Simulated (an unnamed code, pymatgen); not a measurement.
## Zn3Mo: diffraction from a script

Aim: the powder lines of Zn3Mo, from the structure by a short script. A made-up structure: cell and coordinates come from a r2SCAN relaxation of a made-up starting structure.

Library: pymatgen 2026.9.24; kinematic powder X-ray diffraction, neutral independent atoms without anomalous dispersion, Lorentz-polarisation factor of an unpolarised beam without monochromator.

## Run 1: X-rays of λ = 0.6887 Å

sample.cif:

```cif
data_sample
_cell_length_a 5.36752
_cell_length_b 5.36752
_cell_length_c 4.53403
_cell_angle_alpha 90.0000
_cell_angle_beta 90.0000
_cell_angle_gamma 120.0000
_space_group_name_H-M_alt 'P6_3/mmc'
_space_group_IT_number 194
loop_
_space_group_symop_operation_xyz
  'x,y,z'
  '-x,-y,-z'
  'x-y,x,z+1/2'
  '-x+y,-x,-z+1/2'
  '-y,x-y,z'
  'y,-x+y,-z'
  '-x,-y,z+1/2'
  'x,y,-z+1/2'
  '-x+y,-x,z'
  'x-y,x,-z'
  'y,-x+y,z+1/2'
  '-y,x-y,-z+1/2'
  '-y,-x,-z+1/2'
  'y,x,z+1/2'
  '-x,-x+y,-z'
  'x,x-y,z'
  '-x+y,y,-z+1/2'
  'x-y,-y,z+1/2'
  'y,x,-z'
  '-y,-x,z'
  'x,x-y,-z+1/2'
  '-x,-x+y,z+1/2'
  'x-y,-y,-z'
  '-x+y,y,z'
loop_
_atom_site_label
_atom_site_type_symbol
_atom_site_fract_x
_atom_site_fract_y
_atom_site_fract_z
_atom_site_occupancy
  Mo1 Mo 0.666667 0.333333 0.250000 1
  Zn1 Zn 0.33462 0.16731 0.750000 1
```

Contents of run.py:

```python
from pymatgen.analysis.diffraction.xrd import XRDCalculator
from pymatgen.core import Structure

s = Structure.from_file("sample.cif")
print(s.composition.formula, "|", len(s), "sites | density %.3f g/cm^3" % s.density)
calc = XRDCalculator(wavelength=0.6887)
pat = calc.get_pattern(s, two_theta_range=(2, 40))
rows = sorted(zip(pat.y, pat.x, pat.d_hkls, pat.hkls), key=lambda r: -r[0])[:25]
print("the strongest lines\n     I   2theta       d  hkl")
for i, tt, d, hkls in rows:
    print("%6.1f %8.3f %7.4f  " % (i, tt, d) + " ".join("(" + " ".join(map(str, h["hkl"])) + ")x%d" % h["multiplicity"] for h in hkls))
```

```console
$ python run.py
```

```text
Zn6 Mo2 | 8 sites | density 8.577 g/cm^3
the strongest lines
     I   2theta       d  hkl
 100.0   19.168  2.0683  (2 0 -2 1)x12
  28.8   17.474  2.2670  (0 0 0 2)x2
  23.1   17.040  2.3242  (2 0 -2 0)x6
  21.5   31.540  1.2670  (2 0 -2 3)x12
  20.6   34.699  1.1548  (4 -2 -2 2)x12
  17.4   29.739  1.3419  (4 -2 -2 0)x6
  16.1   24.501  1.6229  (2 0 -2 2)x12
  14.1   35.624  1.1257  (4 0 -4 1)x12
   3.4   38.900  1.0341  (4 0 -4 2)x12
   3.2   39.509  1.0188  (2 0 -2 4)x12
   3.2   35.371  1.1335  (0 0 0 4)x2
   2.6   34.473  1.1621  (4 0 -4 0)x6
   2.3   12.180  3.2457  (1 0 -1 1)x12
   1.1    8.497  4.6484  (1 0 -1 0)x6
   1.0   14.744  2.6838  (2 -1 -1 0)x6
   0.8   24.268  1.6382  (3 -1 -2 1)x24
   0.6   22.938  1.7318  (2 -1 -1 2)x12
   0.3   32.244  1.2401  (4 -1 -3 1)x24
   0.3   34.981  1.1458  (3 -1 -2 3)x24
   0.3   31.232  1.2792  (3 0 -3 2)x12
   0.3   19.459  2.0376  (1 0 -1 2)x12
   0.2   27.724  1.4373  (1 0 -1 3)x12
   0.2   25.681  1.5495  (3 0 -3 0)x6
   0.2   38.746  1.0381  (5 -2 -3 1)x24
   0.2   38.510  1.0442  (2 -1 -1 4)x12
```

Run time: 1.5 s on 4 threads of Arm Neoverse V1, with other jobs on the host, peak memory 0.18 GiB.

25 lines are printed; the strongest is 201 at 19.17° (d = 2.068 Å).

**Reading.** The cell of run 1 is hexagonal, P6_3/mmc. In the true structure no condition holds for general hkl: the lattice is primitive. Further conditions: hhl: l=2n (conditions on zones mark glide planes, those on rows screw axes). Absences alone leave P31c, P-31c, P6_3mc, P-62c and P6_3/mmc; intensities must choose among them. pymatgen writes hexagonal indices with four numbers and prints one member of each family of equal d, which need not be the member that the centring allows; its multiplicities count absent members too.

[Logs are printed without paths, hosts, clocks, repeated set-up lines and the standing remarks that a program may print on its own settings, such as how far it seeks lower states.]

[A formula made up here can match a known compound.]
